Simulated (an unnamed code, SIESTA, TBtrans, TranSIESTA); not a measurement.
## two Pb(111) faces with their outer planes 4.4 Å apart: electron transport

Aim: how much does the transmission of two Pb(111) faces with their outer planes 4.4 Å apart hang on the level of theory? The current runs along the third cell vector; the first and last atoms are layers of the leads.

Program: SIESTA 5.4.2, TranSIESTA 5.4.2, TBtrans 5.4.2 and the unnamed code. Level of theory: PBE, numerical atomic orbitals (DZP), PseudoDojo norm-conserving files converted to PSML; other levels are named step by step, in the first sound run; inputs show where later runs differ. Results are calculated unless marked as measured.

Most raw output is cut from this account.

## 1. Starting point

The cell holds 12 atoms: 12 Pb. Its edges and angles: a = 3.557 Å, b = 3.557 Å, c = 36.345 Å, α = 90.0°, β = 90.0°, γ = 60.0°. Regions: left electrode layer, 3 atoms (3 Pb); scattering region, 6 atoms (6 Pb); right electrode layer, 3 atoms (3 Pb). The structure's axis is c.

Coordinates:

```
Pb
1.0
     3.55675    0.00000    0.00000
     1.77837    3.08023    0.00000
     0.00000    0.00000   36.34479
Pb
12
Direct
  0.00000 0.00000 0.03995
  0.33333 0.33333 0.11986
  0.66667 0.66667 0.19976
  0.00000 0.00000 0.27966
  0.33333 0.33333 0.35957
  0.66667 0.66667 0.43947
  0.00000 0.00000 0.56053
  0.33333 0.33333 0.64043
  0.66667 0.66667 0.72034
  0.00000 0.00000 0.80024
  0.33333 0.33333 0.88014
  0.66667 0.66667 0.96005
```

## 2. Bulk run of the lead

First the electrode alone: a periodic run of one principal layer, saved for the self-energies. Its Fermi level is the reference for all that follows.

The input, ELEC.fdf:

```
SystemLabel ELEC
NumberOfAtoms 3
NumberOfSpecies 1
%block ChemicalSpeciesLabel
  1 82 Pb
%endblock ChemicalSpeciesLabel
LatticeConstant 1.0 Ang
%block LatticeVectors
  3.556747 0.000000 0.000000
  1.778374 3.080233 0.000000
  0.000000 0.000000 8.712216
%endblock LatticeVectors
AtomicCoordinatesFormat Ang
%block AtomicCoordinatesAndAtomicSpecies
  0.000000 0.000000 1.452036 1
  1.778374 1.026744 4.356108 1
  3.556747 2.053489 7.260180 1
%endblock AtomicCoordinatesAndAtomicSpecies
XC.Functional GGA
XC.Authors PBE
PAO.BasisSize DZP
PAO.EnergyShift 0.01 Ry
PAO.SplitNorm 0.15
Mesh.Cutoff 250 Ry
ElectronicTemperature 300 K
Spin non-polarized
MaxSCFIterations 200
SCF.MustConverge true
SCF.DM.Tolerance 0.0001
SCF.H.Tolerance 0.001 eV
SCF.Mixer.Method Pulay
SCF.Mixer.Weight 0.05
SCF.Mixer.History 10
WriteMullikenPop 1
%block kgrid.MonkhorstPack
  8 0 0 0.0
  0 8 0 0.0
  0 0 12 0.0
%endblock kgrid.MonkhorstPack
Diag.ParallelOverK true
TS.HS.Save true
TS.DE.Save true
```

The run is started by

```console
> OMP_NUM_THREADS=1 mpirun -n 4 siesta ELEC.fdf > dzp.lead.out
```

This step gave:

```yaml
free_energy: -5743.1928 eV
fermi_energy: -3.184 eV
orbitals: 54
largest_coupling_past_the_next_principal_layer: 0 eV
```

SIESTA lists orbital radii in bohr. The longest on the lead's atoms, 7.64 bohr, is 4.04 Å, so two such orbitals overlap up to 8.09 Å; the nearest atoms of layers two apart are 11.80 Å apart. The projectors of the pseudopotentials let the Hamiltonian reach a little farther than the overlap.

A principal layer may touch only the next one. The stored Hamiltonian has no element past the next layer.

## 3. The junction at zero bias, case PBE, DZP

This step: PBE, numerical atomic orbitals (DZP), PseudoDojo norm-conserving files converted to PSML; open system by non-equilibrium Green functions (TranSIESTA 5.4.2).

Now the junction itself. A periodic cycle gives a start, then the density is found from Green functions with open boundaries, summed on a complex contour that starts below the deepest valence shell.

The input, DEV.fdf:

```
SystemLabel DEV
NumberOfAtoms 12
NumberOfSpecies 1
%block ChemicalSpeciesLabel
  1 82 Pb
%endblock ChemicalSpeciesLabel
LatticeConstant 1.0 Ang
%block LatticeVectors
  3.556747 0.000000 0.000000
  1.778374 3.080233 0.000000
  0.000000 0.000000 36.344790
%endblock LatticeVectors
AtomicCoordinatesFormat Ang
%block AtomicCoordinatesAndAtomicSpecies
  0.000000 0.000000 1.452036 1
  1.778374 1.026744 4.356108 1
  3.556747 2.053489 7.260180 1
  0.000000 0.000000 10.164251 1
  1.778374 1.026744 13.068323 1
  3.556747 2.053489 15.972395 1
  0.000000 0.000000 20.372395 1
  1.778374 1.026744 23.276467 1
  3.556747 2.053489 26.180539 1
  0.000000 0.000000 29.084611 1
  1.778374 1.026744 31.988683 1
  3.556747 2.053489 34.892754 1
%endblock AtomicCoordinatesAndAtomicSpecies
XC.Functional GGA
XC.Authors PBE
PAO.BasisSize DZP
PAO.EnergyShift 0.01 Ry
PAO.SplitNorm 0.15
Mesh.Cutoff 250 Ry
ElectronicTemperature 300 K
Spin non-polarized
MaxSCFIterations 200
SCF.MustConverge true
SCF.DM.Tolerance 0.002
SCF.H.Tolerance 0.03 eV
TS.SCF.DM.Tolerance 0.0001
TS.SCF.H.Tolerance 2.205e-04 Ry
SCF.Mixer.Method Pulay
SCF.Mixer.Weight 0.05
SCF.Mixer.History 10
WriteMullikenPop 1
%block kgrid.MonkhorstPack
  8 0 0 0.0
  0 8 0 0.0
  0 0 2 0.0
%endblock kgrid.MonkhorstPack
%block TS.Elecs
  Left
  Right
%endblock TS.Elecs
%block TS.Elec.Left
  HS ELEC.TSHS
  DM-init bulk
  chemical-potential Left
  semi-inf-direction -A3
  electrode-position 1
  bulk true
  Eta 0.0001 eV
  Out-of-core true
  tbt.Out-of-core false
%endblock TS.Elec.Left
%block TS.Elec.Right
  HS ELEC.TSHS
  DM-init bulk
  chemical-potential Right
  semi-inf-direction +A3
  electrode-position end -1
  bulk true
  Eta 0.0001 eV
  Out-of-core true
  tbt.Out-of-core false
%endblock TS.Elec.Right
%block TS.ChemPots
  Left
  Right
%endblock TS.ChemPots
%block TS.ChemPot.Left
  mu V/2
  contour.eq
    begin
      C-Left
      T-Left
    end
%endblock TS.ChemPot.Left
%block TS.Contour.C-Left
  part circle
  from -40.0 eV + V/2 to -10 kT + V/2
  points 25
  method g-legendre
%endblock TS.Contour.C-Left
%block TS.Contour.T-Left
  part tail
  from prev to inf
  points 10
  method g-fermi
%endblock TS.Contour.T-Left
%block TS.ChemPot.Right
  mu -V/2
  contour.eq
    begin
      C-Right
      T-Right
    end
%endblock TS.ChemPot.Right
%block TS.Contour.C-Right
  part circle
  from -40.0 eV - V/2 to -10 kT - V/2
  points 25
  method g-legendre
%endblock TS.Contour.C-Right
%block TS.Contour.T-Right
  part tail
  from prev to inf
  points 10
  method g-fermi
%endblock TS.Contour.T-Right
TS.Elecs.Neglect.Principal true
TS.Contours.Eq.Pole 2.5 eV
%block TS.Contours.nEq
  neq
%endblock TS.Contours.nEq
%block TS.Contour.nEq.neq
  part line
  from -|V|/2 - 5 kT to |V|/2 + 5 kT
  delta 0.02 eV
  method mid-rule
%endblock TS.Contour.nEq.neq
Diag.ParallelOverK true
SaveElectrostaticPotential true
DM.UseSaveDM true
SolutionMethod transiesta
TS.Voltage 0 eV
TS.SCF.dQ.Converge false
TS.Contours.nEq.Eta 0.005 eV
```

The run is started by

```console
> OMP_NUM_THREADS=1 mpirun -n 4 siesta DEV.fdf > dzp.scf0.out
```

This step gave:

```yaml
orbitals: 216
excess_charge_of_the_open_region: 1.02e-4 e
```

The open region is not held to a fixed charge; it ends 1.0e-4 electron over neutrality, which is small.

## 4. T(E) at 0 V, case PBE, DZP

This step: PBE, numerical atomic orbitals (DZP), PseudoDojo norm-conserving files converted to PSML; open system by non-equilibrium Green functions (TBtrans 5.4.2).

With the Hamiltonian fixed, the transmission follows on an energy grid along the real axis; no further self-consistency is needed.

The input, TBT.fdf:

```
TS.Voltage 0 eV
%block TBT.k
  14 0 0 0.0
  0 14 0 0.0
  0 0 1 0.0
%endblock TBT.k
%block TBT.Contour.line
  from -1.02 eV to 1.02 eV
  delta 0.04 eV
  method mid-rule
%endblock TBT.Contour.line
TBT.T.Bulk true
TBT.DOS.Gf true
TBT.T.Eig 0
TBT.Elecs.Eta 0.0001 eV
%include DEV.fdf
```

The run is started by

```console
> OMP_NUM_THREADS=1 mpirun -n 4 tbtrans TBT.fdf > dzp.tbt0.out
```

This step gave:

```
transmission at the Fermi level : 0.4100
open channels of the lead       : 1.229
conductance                     : 0.4115 G₀
conductance per area            : 2.91e14 S/m²
thermopower                     : -1.918 μV/K
```

One spin. Transmission against energy, zero at the Fermi level:

```csv
energy (eV),transmission
-1.000,0.325
-0.960,0.332
-0.880,0.340
-0.840,0.342
-0.800,0.343
-0.720,0.343
-0.680,0.352
-0.640,0.352
-0.560,0.354
-0.520,0.360
-0.440,0.362
-0.400,0.368
-0.360,0.373
-0.280,0.376
-0.240,0.385
-0.200,0.390
-0.120,0.398
-0.080,0.404
-0.040,0.409
0.000,0.410
0.040,0.416
0.080,0.422
0.120,0.428
0.200,0.433
0.240,0.441
0.280,0.449
0.360,0.472
0.400,0.481
0.440,0.489
0.520,0.484
0.560,0.484
0.640,0.482
0.680,0.483
0.720,0.486
0.800,0.506
0.840,0.509
0.880,0.530
0.960,0.552
1.000,0.564
```

At the mean Fermi level; k in fractions of b1, b2. Transmission by k, the first 40 of 100 rows:

```csv
k1,k2,weight,t
-0.4286,-4.38e-18,0.0102,0.42
-0.3571,3.06e-17,0.0102,0.5167
-0.2857,-3.45e-18,0.0102,0.552
-0.2143,-2.19e-18,0.0102,0.6515
-0.1429,-1.73e-18,0.0102,0.6117
-0.07143,-8.63e-19,0.0102,0.6051
0,0,0.005102,0.6025
0.5,-2.40e-18,0.005102,6.45e-11
-0.4286,0.07143,0.0102,0.1621
-0.3571,0.07143,0.0102,0.4895
-0.2857,0.07143,0.0102,0.573
-0.2143,0.07143,0.0102,0.4366
-0.1429,0.07143,0.0102,0.6241
-0.07143,0.07143,0.0102,0.6091
0,0.07143,0.0102,0.6051
0.07143,0.07143,0.0102,0.6051
0.1429,0.07143,0.0102,0.6091
0.2143,0.07143,0.0102,0.6241
0.2857,0.07143,0.0102,0.4365
0.3571,0.07143,0.0102,0.573
0.4286,0.07143,0.0102,0.4895
0.5,0.07143,0.0102,0.1621
-0.4286,0.1429,0.0102,5.58e-10
-0.3571,0.1429,0.0102,0.3487
-0.2857,0.1429,0.0102,0.4867
-0.2143,0.1429,0.0102,0.5156
-0.1429,0.1429,0.0102,0.6802
-0.07143,0.1429,0.0102,0.6241
0,0.1429,0.0102,0.6117
0.07143,0.1429,0.0102,0.6091
0.1429,0.1429,0.0102,0.6117
0.2143,0.1429,0.0102,0.6241
0.2857,0.1429,0.0102,0.6802
0.3571,0.1429,0.0102,0.5156
0.4286,0.1429,0.0102,0.4867
0.5,0.1429,0.0102,0.3487
-0.4286,0.2143,0.0102,0.1844
-0.3571,0.2143,0.0102,0.1843
-0.2857,0.2143,0.0102,0.1254
-0.2143,0.2143,0.0102,0.3289
```

Mulliken DOS an atom, one spin over height of the atomic layer and energy from the Fermi level.

Ten even steps from '0' (0.176 states/eV) to '9' (0.374 states/eV), each cell a mean:
```
769967
769967
758857
638836
649946
859958
759957
537735
327723
326623
426624
316613
215512
115511
337733
447744
658856
657756
446644
114411
014410
014410
```
Columns: height of the atomic layer (Å) from 10.2 to 26.2 (not evenly spaced); rows upwards: energy from the Fermi level (eV) from -1 to 1.

One spin. The open channels of the lead by energy, zero at the Fermi level:

energy (eV), open channels of the lead and a bar from the least value:
```
   -1.000       1.05 
   -0.960       1.05 
   -0.880       1.05 
   -0.840       1.05 
   -0.800       1.05 
   -0.720       1.14 ######
   -0.680       1.20 #########
   -0.640       1.23 ###########
   -0.560       1.29 ###############
   -0.520       1.29 ###############
   -0.440       1.26 #############
   -0.400       1.26 #############
   -0.360       1.26 #############
   -0.280       1.11 ####
   -0.240       1.17 #######
   -0.200       1.17 ########
   -0.120       1.23 ###########
   -0.080       1.23 ###########
   -0.040       1.23 ###########
    0.000       1.23 ###########
    0.040       1.29 ###############
    0.080       1.29 ###############
    0.120       1.26 #############
    0.200       1.26 #############
    0.240       1.26 #############
    0.280       1.26 #############
    0.360       1.35 ###################
    0.400       1.35 ###################
    0.440       1.38 #####################
    0.520       1.44 ########################
    0.560       1.44 ########################
    0.640       1.38 #####################
    0.680       1.32 #################
    0.720       1.32 #################
    0.800       1.41 ######################
    0.840       1.41 ######################
    0.880       1.47 ##########################
    0.960       1.54 ##############################
    1.000       1.54 ##############################
```

One spin; device region. Table of density of states, device by energy, zero at the Fermi level; read off at these points:

```csv
energy (eV),"density of states, device (states/eV)"
-1.000,1.29
-0.920,1.31
-0.800,1.35
-0.720,1.53
-0.600,1.82
-0.520,1.87
-0.440,1.74
-0.320,1.66
-0.240,1.40
-0.160,1.43
-0.040,1.51
0.000,1.53
0.040,1.58
0.160,1.54
0.240,1.60
0.320,1.65
0.440,1.97
0.480,2.05
0.520,2.01
0.600,1.86
0.720,1.85
0.800,1.88
0.920,1.97
1.000,1.99
```

The conductance is 0.412 G0. By hand: With G0 = 2e²/h = 77.48 µS, G = 0.412 × 77.48 µS = 31.9 µS, a resistance of 31.4 kΩ a cell. Mott's formula S = −(π²k²T/3e) d ln T/dE has the factor 7.33 µV/K × eV at 300 K; T(−0.05 eV) = 0.4074 and T(+0.05 eV) = 0.4173 give a slope of 0.238 per eV and S ≈ -1.74 µV/K, against -1.92 from the full integral. Per area that is a resistance of 0.00344 Ω µm², or 2.30 fΩ m² once the contact resistance of the lead's 1.248 channels (thermal mean) is taken off.

## 5. The same cell by plane waves

This step: PBE, plane waves with PAW; transmission by layers (unnamed code).

Plane waves have no basis tied to the atoms, so this run checks the orbital bases from outside. It uses PAW potentials and a periodic cell whose end atoms stand for the leads. Level: PBE, plane waves with PAW; transmission by layers.

The input, input.yaml:

```yaml
crystal:
  lattice:
    - [3.5567471094, 0.0, 0.0]
    - [1.7783735547, 3.0802333515, 0.0]
    - [0.0, 0.0, 36.3447903943]
  atoms:
    - { symbol: Pb, position: [0.0, 0.0, 0.0399516935] }
    - { symbol: Pb, position: [0.333333333, 0.333333333, 0.1198550806] }
    - { symbol: Pb, position: [0.666666667, 0.666666667, 0.1997584676] }
    - { symbol: Pb, position: [0.0, 0.0, 0.2796618547] }
    - { symbol: Pb, position: [0.333333333, 0.333333333, 0.3595652417] }
    - { symbol: Pb, position: [0.666666667, 0.666666667, 0.4394686288] }
    - { symbol: Pb, position: [0.0, 0.0, 0.5605313712] }
    - { symbol: Pb, position: [0.333333333, 0.333333333, 0.6404347583] }
    - { symbol: Pb, position: [0.666666667, 0.666666667, 0.7203381453] }
    - { symbol: Pb, position: [0.0, 0.0, 0.8002415324] }
    - { symbol: Pb, position: [0.333333333, 0.333333333, 0.8801449194] }
    - { symbol: Pb, position: [0.666666667, 0.666666667, 0.9600483065] }
kpoints:
  mp_grid: { grid: [8, 8, 1] }
hamiltonian:
  xc: pbe
scf:
  occupations: { method: fermi_dirac, width: 0.05 }
output:
  transmission: { leads: [[0, 3]], e_range: [-1.0, 1.0], de: 0.04, kmesh: [14, 14] }
  write_potential: true
  write_density: true
  volumetric_format: npy
```

The run is started by

```console
> dft run input.yaml --threads 4 --pin off --max-ram 7168MiB --backend cpu --events-out ev --progress --plain --runs-dir out
```

Elapsed: 1.8 min, on 4 threads; peak memory 1.1 GiB; 7 min of CPU time.

Numbers from this step:

- free energy: -142876.7665 eV
- transmission at the Fermi level: 0.4189

One spin. Table of transmission by energy, zero at the Fermi level:

energy (eV), transmission and a bar from the least value:
```
   -1.000      0.327 
   -0.920      0.338 #
   -0.800      0.340 ##
   -0.720      0.349 ###
   -0.600      0.353 ###
   -0.560      0.369 #####
   -0.520      0.357 ####
   -0.440      0.364 #####
   -0.320      0.369 #####
   -0.240      0.388 ########
   -0.160      0.399 #########
   -0.040      0.411 ###########
    0.000      0.419 ############
    0.040      0.423 ############
    0.160      0.434 ##############
    0.240      0.451 ################
    0.320      0.475 ###################
    0.440      0.486 ####################
    0.520      0.493 #####################
    0.600      0.488 #####################
    0.720      0.511 ########################
    0.800      0.520 #########################
    0.920      0.560 ##############################
    1.000      0.559 ##############################
```

One spin. The open channels of the lead by energy, zero at the Fermi level:

```csv
energy (eV),open channels of the lead
-1.000,1.05
-0.920,1.05
-0.800,1.02
-0.720,1.20
-0.600,1.29
-0.520,1.29
-0.440,1.26
-0.320,1.11
-0.240,1.17
-0.160,1.23
-0.040,1.23
0.000,1.23
0.040,1.29
0.160,1.26
0.240,1.26
0.320,1.35
0.440,1.44
0.520,1.38
0.600,1.38
0.720,1.44
0.800,1.47
0.920,1.54
1.000,1.51
```

The transmission at the Fermi level is 0.419.

At the Fermi level the transmission is 0.419.

## 6. Self-consistent junction, 0 V, case basis TZP, energy shift 0.002 Ry

This step: PBE, numerical atomic orbitals (TZP), PseudoDojo norm-conserving files converted to PSML; open system by non-equilibrium Green functions (TranSIESTA 5.4.2).

Changed here: basis TZP, energy shift 0.002 Ry. A smaller basis is cheaper as a rule and a larger one more complete; the conductance shows what that is worth. The electrode was run again at this level first.

DEV.fdf: that of step 3 with these lines changed.

```diff
@@ -29,4 +29,4 @@
 XC.Authors PBE
-PAO.BasisSize DZP
-PAO.EnergyShift 0.01 Ry
+PAO.BasisSize TZP
+PAO.EnergyShift 0.002 Ry
 PAO.SplitNorm 0.15
```

The run is started by

```console
> OMP_NUM_THREADS=1 mpirun -n 4 siesta DEV.fdf > long.scf0.out
```

The open region is not held to a fixed charge; it ends 2.5e-4 electron over neutrality, which is small.

## 7. Transmission at zero bias, case basis TZP, energy shift 0.002 Ry

This step: PBE, numerical atomic orbitals (TZP), PseudoDojo norm-conserving files converted to PSML; open system by non-equilibrium Green functions (TBtrans 5.4.2).

TBT.fdf is that of step 4.

The run is started by

```console
> OMP_NUM_THREADS=1 mpirun -n 4 tbtrans TBT.fdf > long.tbt0.out
```

One spin. The transmission by energy, zero at the Fermi level:

```csv
energy (eV),transmission
-1.000,0.323
-0.920,0.336
-0.800,0.343
-0.720,0.341
-0.600,0.351
-0.520,0.361
-0.440,0.361
-0.320,0.374
-0.240,0.384
-0.160,0.396
-0.040,0.410
0.000,0.413
0.040,0.417
0.160,0.433
0.240,0.443
0.320,0.459
0.440,0.479
0.520,0.486
0.600,0.485
0.720,0.489
0.800,0.509
0.920,0.541
1.000,0.566
```

The conductance is 0.413 G0, within 0.5 % of that of the case PBE, DZP. Per area that is a resistance of 0.00342 Ω µm², or 2.28 fΩ m² once the contact resistance of the lead's 1.245 channels (thermal mean) is taken off.

## 8. Self-consistent junction, 0 V, case basis TZP

This step: PBE, numerical atomic orbitals (TZP), PseudoDojo norm-conserving files converted to PSML; open system by non-equilibrium Green functions (TranSIESTA 5.4.2).

Changed here: basis TZP. A smaller basis is cheaper as a rule and a larger one more complete; the conductance shows what that is worth. The electrode was run again at this level first.

DEV.fdf: that of step 6 with these lines changed.

```diff
@@ -30,3 +30,3 @@
 PAO.BasisSize TZP
-PAO.EnergyShift 0.002 Ry
+PAO.EnergyShift 0.01 Ry
 PAO.SplitNorm 0.15
```

The run is started by

```console
> OMP_NUM_THREADS=1 mpirun -n 4 siesta DEV.fdf > tzp.scf0.out
```

The open region is not held to a fixed charge; it ends 3.5e-4 electron over neutrality, which is small.

## 9. Transmission at zero bias, case basis TZP

This step: PBE, numerical atomic orbitals (TZP), PseudoDojo norm-conserving files converted to PSML; open system by non-equilibrium Green functions (TBtrans 5.4.2).

TBT.fdf is that of step 7.

The run is started by

```console
> OMP_NUM_THREADS=1 mpirun -n 4 tbtrans TBT.fdf > tzp.tbt0.out
```

One spin. Table of transmission by energy, zero at the Fermi level:

energy (eV), transmission and a bar from the least value:
```
   -1.000      0.325 
   -0.960      0.332 #
   -0.880      0.342 ##
   -0.840      0.344 ##
   -0.800      0.345 ###
   -0.720      0.343 ##
   -0.680      0.353 ###
   -0.640      0.354 ####
   -0.560      0.355 ####
   -0.520      0.362 #####
   -0.440      0.363 #####
   -0.400      0.369 #####
   -0.360      0.374 ######
   -0.280      0.377 ######
   -0.240      0.386 ########
   -0.200      0.392 ########
   -0.120      0.400 #########
   -0.080      0.406 ##########
   -0.040      0.411 ###########
    0.000      0.413 ###########
    0.040      0.416 ###########
    0.080      0.424 ############
    0.120      0.430 #############
    0.200      0.434 ##############
    0.240      0.443 ###############
    0.280      0.451 ################
    0.360      0.471 ##################
    0.400      0.481 ###################
    0.440      0.479 ###################
    0.520      0.486 ####################
    0.560      0.485 ####################
    0.640      0.485 ####################
    0.680      0.485 ####################
    0.720      0.488 ####################
    0.800      0.508 #######################
    0.840      0.512 #######################
    0.880      0.531 ##########################
    0.960      0.555 #############################
    1.000      0.567 ##############################
```

The conductance is 0.414 G0, 0.50 % over that of the case PBE, DZP. Per area that is a resistance of 0.00342 Ω µm², or 2.28 fΩ m² once the contact resistance of the lead's 1.245 channels (thermal mean) is taken off.

[end of part 1 of 2]

[Logs are printed without paths, hosts, clocks, repeated set-up lines and the standing remarks that a program may print on its own settings, such as how far it seeks lower states.]

[Hosts, paths, dates, database ids (printed as entryN), source tags and the programs' standing remarks are cut or masked in the printed files.]
